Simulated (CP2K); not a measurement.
Two runs for the C K edge of cyclopentadiene. Run A: CP2K XAS_TDP, all-electron GAPW, PBEh(45%), aug-cc-pVDZ, TDA, no relativity. Run B differs in one setting.

First lines with a strength over 0.0015. A:

```
                             atom  energy (eV)  states  strength, one atom
       C1 (bonded to 2 C and 2 H)       284.05       1              0.0098
                                        284.73       1              0.0221
                                        286.79       1              0.0121
                                        286.87       1              0.0067
                                        286.99       1              0.0156
C2 (bonded to 2 C and H), 2 alike       280.87       1              0.0491
                                        284.10       1              0.0083
                                        284.95       1              0.0024
                                        285.35       1              0.0030
                                        285.93       1              0.0023
C3 (bonded to 2 C and H), 2 alike       281.23       1              0.0433
                                        284.15       1              0.0088
                                        284.32       1              0.0146
                                        284.98       1              0.0029
                                        285.90       1              0.0034
```

B:

```
                             atom  energy (eV)  states  strength, one atom
       C1 (bonded to 2 C and 2 H)       277.56       1              0.0046
                                        278.29       1              0.0100
                                        280.01       1              0.0041
                                        280.43       1              0.0066
                                        280.77       1              0.0078
C2 (bonded to 2 C and H), 2 alike       275.27       1              0.0368
                                        277.44       1              0.0030
                                        278.07       1              0.0018
                                        278.43       1              0.0045
                                        279.72       1              0.0020
C3 (bonded to 2 C and H), 2 alike       275.51       1              0.0257
                                        277.50       1              0.0028
                                        277.85       1              0.0207
                                        278.06       1              0.0028
                                        279.13       1              0.0020
```

**Question.** Which was it: the basis, GW2X switched on, scalar relativity switched on, the functional?

The functional (functional from PBEh(45%) to PBE0; the lines alone don't name the new value). A functional moves all lines by electronvolts and changes their spacings and strengths. Against PBEh(45%) in aug-cc-pVDZ, the leading lines move by -6.49 eV (C1, to 277.56), -5.60 eV (C2, to 275.27) and -5.72 eV (C3, to 275.51); the strength of C1's goes from 0.0098 to 0.0046. The next line of C1 over the strength cut lies 0.73 eV higher, against 0.68.

Run times and hardware (CP2K, core-level spectrum, C5H6, 11 atoms, basis aug-cc-pVDZ), all on 4 threads of Arm Neoverse N1, shared host:

| level | wall time |
| --- | --- |
| PBEh(45%), all-electron | 68 s |
| PBE0, all-electron | 71 s |

[Banner, clock and machine lines of the logs are left out without a mark of their own.]

[Logs are printed without paths, hosts, clocks, repeated set-up lines and the standing remarks that a program may print on its own settings, such as how far it seeks lower states.]

[Hosts, paths, dates, database ids (printed as entryN), source tags and the programs' standing remarks are cut or masked in the printed files.]
